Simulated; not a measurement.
# TiCdSe3 (model cell, started as cubic perovskite with Ti in the octahedra): a soft mode frozen in

Wanted: the energy along a soft mode of TiCdSe3 (model cell, started as cubic perovskite with Ti in the octahedra) and the structure at the end.

Calculated with an electronic-structure code; DFT PBE, scalar-relativistic, plane waves, PAW.

Most raw output is cut from this account.

The structure was built from a prototype and need not be the compound's stable phase.

### 1. The starting structure

It takes space group Pm-3m (No. 221, cubic). Conventional cell: a = 4.977 Å, b = 4.977 Å, c = 4.977 Å, α = 90.00°, β = 90.00°, γ = 90.00°. Cd has 12 Se at 3.52 Å nearest. Nearest to Ti lie 6 Se at 2.49 Å. Nearest to Se lie 2 Ti at 2.49 Å. Farther neighbours and most contacts between anions are not listed.

### 2. Phonons on a q mesh

The cell comes from relaxations at this level that are not shown. Stability and thermal properties need the whole zone. Linear response on a 2×2×2 q mesh gives force constants as far as a supercell of that size would.

Input file input.yaml:

```yaml
crystal:
  lattice:
    - [4.9773704866, 0.0, 0.0]
    - [0.0, 4.9773704866, 0.0]
    - [0.0, 0.0, 4.9773704866]
  atoms:
    - { symbol: Cd, position: [0.0, 0.0, 0.0] }
    - { symbol: Ti, position: [0.5, 0.5, 0.5] }
    - { symbol: Se, position: [0.5, 0.5, 0.0] }
    - { symbol: Se, position: [0.5, 0.0, 0.5] }
    - { symbol: Se, position: [0.0, 0.5, 0.5] }
kpoints:
  mp_grid: { grid: [8, 8, 8] }
hamiltonian:
  xc: pbe
scf:
  occupations: { method: methfessel_paxton, width: 0.2 }
output:
  eigenvalues: true
phonons:
  method: dfpt
  qmesh: [2, 2, 2]
  temperatures: { t_max: 1000, t_step: 50 }
  qpath:
    path:
      - [[0.0, 0.0, 0.0], [0.0, 0.5, 0.0], [0.5, 0.5, 0.0], [0.0, 0.0, 0.0], [0.5, 0.5, 0.5], [0.0, 0.5, 0.0]]
      - [[0.5, 0.5, 0.5], [0.5, 0.5, 0.0]]
    npoints: 10
```

Run with:

```bash
> dft run input.yaml --threads 8 --pin off --max-ram 14336MiB --backend cpu --events-out ev --progress --plain --runs-dir out
```

Run time: 3.5 min. Hardware: 8 threads of Arm Neoverse V2, shared host; peak memory 2.2 GiB.

Numbers from this step:

```yaml
volume_per_atom: 24.66 Å³
gap_on_the_k_mesh: 0 eV
sum_rule_residual_before_enforcement: 8.63e-5 eV/Å²
lowest_frequency_on_the_path: -125.8 cm⁻¹
point_group: m-3m
highest_frequency_on_the_path_or_at_a_solved_wavevector: 250.6 cm⁻¹
highest_optical_mode_at_the_zone_centre_no_lo_to_term: 201.1 cm⁻¹
lowest_optical_zone_centre_mode: -125.8 cm⁻¹
lowest_mode_on_the_q_mesh_acoustic_modes_at_gamma_apart: -125.8 cm⁻¹
```

Frequencies (cm⁻¹) solved at each irreducible wavevector; negative means imaginary. Frequencies by wavevector, by row:

```csv
q in reciprocal lattice units,star,mode 1,mode 2,mode 3,mode 4,mode 13,mode 14,mode 15
0 0 0,1,-125.8,-125.8,-125.8,-76.7,201.1,201.1,201.1
0 0 -0.5,3,-99.7,-99.7,-75.2,-39.5,209.6,209.9,214
0 -0.5 -0.5,3,-105.6,-55.9,-55.9,-51.8,195.4,221.1,234.3
-0.5 -0.5 -0.5,1,-107.1,-107.1,-107.1,-38,186.1,186.1,250.6
```

Interpolated from a 2×2×2 q mesh. Phonon branches along the path, in cm⁻¹:

```
    point  branch 1  branch 2  branch 3  branch 4  branch 12  branch 13  branch 14  branch 15
        Γ      -126      -126      -126       -77          0        201        201        201
  halfway      -111      -111       -76       -57        125        205        205        210
        X      -100      -100       -75       -40        210        210        210        214
  halfway       -91       -74       -60       -52        199        203        215        228
        M      -106       -56       -56       -52        195        195        221        234
  halfway       -90       -85       -65       -58        126        203        210        221
        Γ      -126      -126      -126       -77          0        201        201        201
  halfway       -87       -78       -78       -46        128        207        207        233
        R      -107      -107      -107       -38        184        186        186        251
  halfway       -94       -83       -79       -49        196        199        211        240
        X      -100      -100       -75       -40        210        210        210        214
jump to R      -107      -107      -107       -38        184        186        186        251
  halfway      -106       -88       -88       -45        190        190        210        246
        M      -106       -56       -56       -52        195        195        221        234
```

Symmetry leaves 4 wavevectors to solve. The lowest mode among them, the acoustic zeros apart, lies at Γ and is imaginary, 125.8i cm⁻¹, so the energy falls along it.

### 3. The mode frozen in, largest atomic shift 0 Å

The mode followed lies at Γ with frequency 125.8i cm⁻¹ and is 3-fold degenerate, the softest among the wavevectors solved. At small amplitude the distorted cell has space group no. 38 by a symmetry search on the positions. The undistorted cell that holds it gives the zero of energy on the same k mesh.

input.yaml, the sections that differ from step 2:

```yaml
output:
  forces: true
  stress: true
  eigenvalues: true
# crystal, kpoints, hamiltonian, scf: as in step 2
# phonons: removed
```

Elapsed: 1.5 s, on 8 threads; peak memory 0.66 GiB; 10 s of CPU time.

Numbers from this step:

- pressure: 2.82e-4 GPa
- energy from the undistorted cell: 0 meV/atom

The run ends at a pressure of 0.00 GPa.

### 4. The mode frozen in, largest atomic shift 0.22 Å

The atoms are moved along the unstable eigenvector, the largest shift by 0.22 Å, with the cell fixed.

input.yaml, the sections that differ from step 3:

```yaml
crystal:
  lattice:
    - [4.9773704866, 0.0, 0.0]
    - [0.0, 4.9773704866, 0.0]
    - [0.0, 0.0, 4.9773704866]
  atoms:
    - { symbol: Cd, position: [0.0, -0.0040095654, -0.0040095654] }
    - { symbol: Ti, position: [0.5, 0.4687458484, 0.4687458484] }
    - { symbol: Se, position: [0.5, 0.5131263663, -0.0016009774] }
    - { symbol: Se, position: [0.5, -0.0016009774, 0.5131263663] }
    - { symbol: Se, position: [0.0, 0.5131263663, 0.5131263663] }
# kpoints, hamiltonian, scf, output: as in step 3
```

Elapsed: 5.9 s, on 8 threads; peak memory 0.82 GiB; 45 s of CPU time.

Numbers from this step:

```
pressure                         : 0.4805 GPa
energy from the undistorted cell : -10.88 meV/atom
```

The energy, extrapolated to zero smearing, is -10.88 meV/atom against the undistorted cell.

The run ends at a pressure of 0.48 GPa, with forces up to 0.40 eV/Å.

### 5. Energy along the mode, all amplitudes (two of the runs are shown above)

An imaginary frequency means negative curvature, so the energy should fall and then rise again as anharmonic terms take over.

This step gave:

* depth at the lowest point sampled: 10.88 meV/atom
* largest atomic shift at that point: 0.22 Å

The energy from the parent by largest atomic shift:

```
largest atomic shift (Å)  energy from the parent (meV/atom)
                   0.000                                  0
                   0.040                             -0.708
                   0.080                              -2.67
                   0.140                              -6.54
                   0.220                              -10.9
                   0.320                              -8.78
                   0.450                               19.9
```

Displacement at unit largest shift by atom:

```csv
atom,x (Å),y (Å),z (Å),size
Cd1,0.000,-0.091,-0.091,0.129
Ti2,0.000,-0.707,-0.707,1.000
Se3,0.000,0.297,-0.036,0.299
Se4,0.000,-0.036,0.297,0.299
Se5,0.000,0.297,0.297,0.420
```

The lowest of the steps tried is at 0.22 Å, 10.9 meV/atom below the parent; the bottom of the well need not coincide with a step.

### 6. Relaxation from the frozen mode

Starting from the lowest point found, all atoms and the cell are let go, so that strain and other modes of the same symmetry can join in.

Edit input.yaml of step 4 so:

```diff
@@ -21 +21,6 @@
   eigenvalues: true
+relax:
+  adjacent_minimum: "off"
+  f_tol: 0.002
+  max_steps: 120
+  cell: { stress_tol: 0.03 }
```

Elapsed: 7.1 min, on 8 threads; peak memory 1.1 GiB; 55 min of CPU time.

Relaxation path (22 of 43):

| step | energy less that of the first step (eV) | largest force component (eV/Å) | pressure (GPa) | volume (Å³) |
| --- | --- | --- | --- | --- |
| 1 | 0.0000 | 0.3635 | 0.48 | 123.31 |
| 3 | -0.1238 | 0.4740 | 0.02 | 122.61 |
| 5 | -0.2092 | 0.1672 | 0.13 | 125.64 |
| 7 | -0.2984 | 0.1725 | 0.14 | 130.93 |
| 9 | -0.4872 | 0.4152 | 0.72 | 138.16 |
| 11 | -0.6982 | 0.5722 | 0.13 | 141.67 |
| 13 | -0.7588 | 0.1874 | -0.56 | 145.14 |
| 15 | -0.7878 | 0.1530 | 0.45 | 146.95 |
| 17 | -0.7935 | 0.0052 | 0.01 | 146.83 |
| 19 | -0.7935 | 0.0022 | 0.00 | 146.95 |
| 21* | -0.8579 | 0.0049 | 0.74 | 146.93 |
| 23 | -1.0238 | 0.0146 | 0.59 | 155.56 |
| 25 | -1.2206 | 0.0864 | 0.47 | 161.31 |
| 27 | -1.3152 | 0.0307 | -0.22 | 166.52 |
| 29 | -1.3166 | 0.0126 | -0.01 | 165.77 |
| 31 | -1.3167 | 0.0008 | 0.00 | 165.61 |
| 33 | -1.4536 | 0.0564 | 0.18 | 170.18 |
| 35 | -1.5087 | 0.0283 | 0.06 | 175.56 |
| 37 | -1.5101 | 0.0282 | 0.03 | 176.62 |
| 39 | -1.5102 | 0.0014 | 0.00 | 176.81 |
| 41 | -1.5127 | 0.0036 | 0.00 | 177.22 |
| 43* | -1.5128 | 0.0017 | 0.01 | 177.33 |

Relaxation steps marked * repeat the geometry before them on a plane-wave basis chosen anew for their cell, so energy and pressure can jump there. Other such steps can lie between the rows shown. Relaxation step 12 was tried and not accepted.

The run keeps the 4 symmetry operations that it works with, so distortions that break them were not tested.

| cell as run | before | after | change |
| --- | --- | --- | --- |
| a (Å) | 4.977 | 4.044 | -18.8 % |
| b (Å) | 4.977 | 6.974 | +40.1 % |
| c (Å) | 4.977 | 6.974 | +40.1 % |
| α (°) | 90.00 | 64.38 | -28.5 % |
| volume (Å³/atom) | 24.66 | 35.47 | +43.8 % |

The atoms that moved most (Å, as changes of fractional coordinates times the final cell):

| atom | dx | dy | dz | length |
| --- | --- | --- | --- | --- |
| Cd1 | 0.000 | -1.406 | -1.406 | 1.988 |
| Se4 | 0.000 | 0.597 | 0.559 | 0.818 |
| Se3 | 0.000 | 0.559 | 0.597 | 0.818 |
| Se5 | 0.000 | 0.418 | 0.418 | 0.591 |
| Ti2 | 0.000 | -0.169 | -0.169 | 0.239 |

Numbers from this step:

* pressure: 0.007055 GPa
* volume per atom: 35.47 Å³
* gap on the k-mesh: 0.5461 eV

The distorted start has space group Amm2; the relaxation ends in Amm2.

### 7. The new phase in its own primitive cell

The relaxed structure is symmetrised, reduced to its primitive cell and relaxed tightly, as its phonons need.

Input file input.yaml:

```yaml
crystal:
  lattice:
    - [4.0437874413, 0.0, 0.0]
    - [0.0, 3.715115302, 5.9020040407]
    - [0.0, -3.715115302, 5.9020040407]
  atoms:
    - { symbol: Cd, position: [0.0, 0.8275834068, 0.8275834068] }
    - { symbol: Ti, position: [0.5, 0.4485265737, 0.4485265737] }
    - { symbol: Se, position: [0.5, 0.5787091099, 0.0713485204] }
    - { symbol: Se, position: [0.5, 0.0713485204, 0.5787091099] }
    - { symbol: Se, position: [0.0, 0.5632204274, 0.5632204274] }
kpoints:
  mp_grid: { grid: [8, 6, 6] }
hamiltonian:
  xc: pbe
scf:
  occupations: { method: fixed }
output:
  forces: true
  stress: true
  eigenvalues: true
relax:
  adjacent_minimum: "off"
  f_tol: 0.001
  max_steps: 60
  cell: { stress_tol: 0.01 }
```

Elapsed: 21 s, on 8 threads; peak memory 0.92 GiB.

Little changed from the start: no atom moved by 0.005 Å and no cell edge by 0.1 %.

Numbers from this step:

```yaml
pressure: -2.18e-4 GPa
gap_on_the_k_mesh: 0.5476 eV
direct_gap_on_mesh: 0.6520 eV
```

The largest force component left is 0.72 meV/Å and the pressure is 0.000 GPa, within the tolerances set. The cell now holds 35.47 Å³/atom.

### 8. Modes of the new phase, k-mesh 8×6×6, occupations fixed

A relaxed structure may still be a saddle point, so its zone-centre modes are computed. The response to a homogeneous field gives the Born charges and the dielectric tensor.

Input file input.yaml:

```yaml
crystal:
  lattice:
    - [4.0438211667, 0.0, 0.0]
    - [0.0, 3.7150114563, 5.9029042205]
    - [0.0, -3.7150114563, 5.9029042205]
  atoms:
    - { symbol: Cd, position: [0.0, 0.827535221, 0.827535221] }
    - { symbol: Ti, position: [0.5, 0.4485540641, 0.4485540641] }
    - { symbol: Se, position: [0.5, 0.5786870987, 0.07135352] }
    - { symbol: Se, position: [0.5, 0.07135352, 0.5786870987] }
    - { symbol: Se, position: [0.0, 0.5632581344, 0.5632581344] }
kpoints:
  mp_grid: { grid: [8, 6, 6] }
hamiltonian:
  xc: pbe
scf:
  occupations: { method: fixed }
output:
  eigenvalues: true
phonons:
  method: dfpt
  dielectric: true
  rigid_motions: translations
```

Wall time 5.3 min (8 threads); peak memory 5.3 GiB.

This step gave:

```
sum-rule residual before enforcement                    : 1.66e-4 eV/Å²
miss of the charge sum rule                             : 0.006044 e
estimated error of the dielectric tensor                : 0.04074
estimated error of the Born charges                     : 0.03066 e
point group                                             : mm2
highest optical mode at the zone centre (no LO-TO term) : 338.8 cm⁻¹
lowest optical zone-centre mode                         : -19.21 cm⁻¹
mean high-frequency dielectric constant                 : 7.388
largest Born charge (third of the trace)                : 3.442 e
top of the zone-centre spectrum with the field          : 348.6 cm⁻¹
```

Patterns of degenerate modes are one choice out of their space. The modes at Γ (shares of kinetic energy by element, %) (negative means imaginary):

```csv
mode,frequency (cm⁻¹),symmetry,Cd %,Ti %,Se %
1,-19.2,B2,6,2,92
2,0.0,acoustic,28,12,60
3,0.0,acoustic,28,12,60
4,0.0,acoustic,28,12,60
5,48.9,A1,71,4,25
6,62.6,B1,22,21,57
7,73.5,B2,3,8,89
8,84.7,A2,0,0,100
9,108.6,A1,0,5,95
10,130.2,B2,62,2,36
11,153.7,B1,49,0,51
12,197.6,A1,0,7,93
13,292.3,B1,0,67,32
14,302.4,B2,1,76,23
15,338.8,A1,0,72,28
```

Displacements in mode 1 (-19.2 cm⁻¹), the largest set to 1:
```
Cd1  0.00 -0.36  0.00
Ti2  0.00  0.33  0.00
Se3  0.00 -0.34 -0.95
Se4  0.00 -0.34  0.95
Se5  0.00  1.00  0.00
```

Displacements in mode 9 (108.6 cm⁻¹), the largest set to 1:
```
Cd1  0.00  0.00  0.05
Ti2  0.00  0.00  0.53
Se3  0.00 -0.79 -0.70
Se4  0.00  0.79 -0.70
Se5  0.00  0.00  1.00
```

Optical modes at the zone centre, without and with the macroscopic field of the longitudinal modes; each column is sorted by frequency, so a row need not hold one and the same mode. Modes with and without the field, by row:

| rank among optical modes | no field (cm⁻¹) | q along (1, 0, 0) (cm⁻¹) | q along (0, 1, 0) (cm⁻¹) | q along (0, 0, 1) (cm⁻¹) |
| --- | --- | --- | --- | --- |
| 1 | -19.2 | -19.2 | -17.2 | -19.2 |
| 2 | 48.9 | 48.9 | 48.9 | 62.6 |
| 3 | 62.6 | 66.3 | 62.6 | 68.3 |
| 4 | 73.5 | 73.5 | 73.9 | 73.5 |
| 5 | 84.7 | 84.7 | 84.7 | 84.7 |
| 6 | 108.6 | 108.6 | 108.6 | 109.6 |
| 7 | 130.2 | 130.2 | 152.9 | 130.2 |
| 8 | 153.7 | 158.9 | 153.7 | 153.7 |
| 9 | 197.6 | 197.6 | 197.6 | 198 |
| 10 | 292.3 | 302.4 | 292.3 | 292.3 |
| 11 | 302.4 | 322.8 | 338.8 | 302.4 |
| 12 | 338.8 | 338.8 | 346.4 | 348.6 |

Born charge (rows field, columns displacement) (e), principal values of the symmetric part by kind of site:

```csv
atom,atoms with these values,low,middle,high,mean
Cd1,1,1.69,2.69,3.85,2.74
Ti2,1,1.68,3.45,5.19,3.44
Se3,2,-5.00,-1.14,-0.26,-2.13
Se5,1,-3.86,-1.70,-0.19,-1.92
```

In full for Se5:

```
-3.86  0.00  0.00
 0.00 -0.19  0.00
 0.00  0.00 -1.70
```

High-frequency dielectric tensor:

```
 7.13  0.00  0.00
 0.00 10.41  0.00
 0.00  0.00  4.63
```

Transverse modes; imaginary modes are left out. Lines of the infrared spectrum (strongest = 100):

| position (cm⁻¹) | label | relative intensity |
| --- | --- | --- |
| 49 | A1 | 4.2 |
| 63 | B1 | 1.7 |
| 74 | B2 | 0.6 |
| 85 | A2 | 0.0 |
| 109 | A1 | 0.3 |
| 130 | B2 | 34 |
| 154 | B1 | 5.4 |
| 198 | A1 | 0.3 |
| 292 | B1 | 48 |
| 302 | B2 | 100 |
| 339 | A1 | 11 |

Before it was imposed, the acoustic sum rule was missed by 1.7e-4 eV/Å² and the charge sum rule by 0.0060 e. Small misses are needed for a sound result but don't prove that mesh and cutoff are converged. The lowest optical mode is imaginary, 19.2i cm⁻¹, so the energy falls along it.

The log warns of the k mesh: “the force constants stand on the 8×6×6 k-mesh, whose period is 13.86 times the interband length at k = (0.0000, 0.0000, 0.0000), direct gap 1.251 eV, under 14: take them and everything formed from them as unconverged”.

### 9. Outcome

* unstable mode of the parent: q = (0, 0, 0), 126i cm⁻¹
* depth at the lowest point sampled: 10.9 meV/atom
* largest atomic shift at that point: 0.22 Å
* space group reached (within 0.01 Å): Amm2
* energy gained over the parent (first relaxation, on the mesh of the frozen mode): 314 meV/atom
* volume per atom, phase reached: 35.5 Å³
* gap on the k-mesh, phase reached: 0.548 eV
* lowest optical zone-centre mode, phase reached: -19.2 cm⁻¹
* highest optical mode at the zone centre (no LO-TO term), phase reached: 339 cm⁻¹

In words: Along this mode the structure falls into Amm2, 314 meV/atom below the parent. At the parent's cell the well is 10.88 meV/atom deep on the steps tried, with its lowest point at a shift of 0.22 Å. Relaxing atoms and cell changes the gain by +302.74 meV/atom against the lowest step (energies at zero smearing). Most of the total comes from this relaxation. The new phase still has an imaginary mode at the zone centre of its cell, so it is a saddle point on the way to a lower structure. Of the 7 patterns followed to their end from this parent, this one ends 47.1 meV/atom above the lowest, R-3c. Each path keeps the symmetry of its pattern, so a lower phase may lie along a pattern not tried. With the field response the log warns that the k mesh is coarse for the force constants too, so the frequencies may not be converged. With no gap, or one that is small against the smearing, the frequencies hang on the k mesh and the smearing, most of all near Kohn anomalies. The starting cell was built on a prototype and not taken from a measurement, so the phase need not exist.

[Logs are printed without paths, hosts, clocks, repeated set-up lines and the standing remarks that a program may print on its own settings, such as how far it seeks lower states.]

[Hosts, paths, dates, database ids (printed as entryN), source tags and the programs' standing remarks are cut or masked in the printed files.]
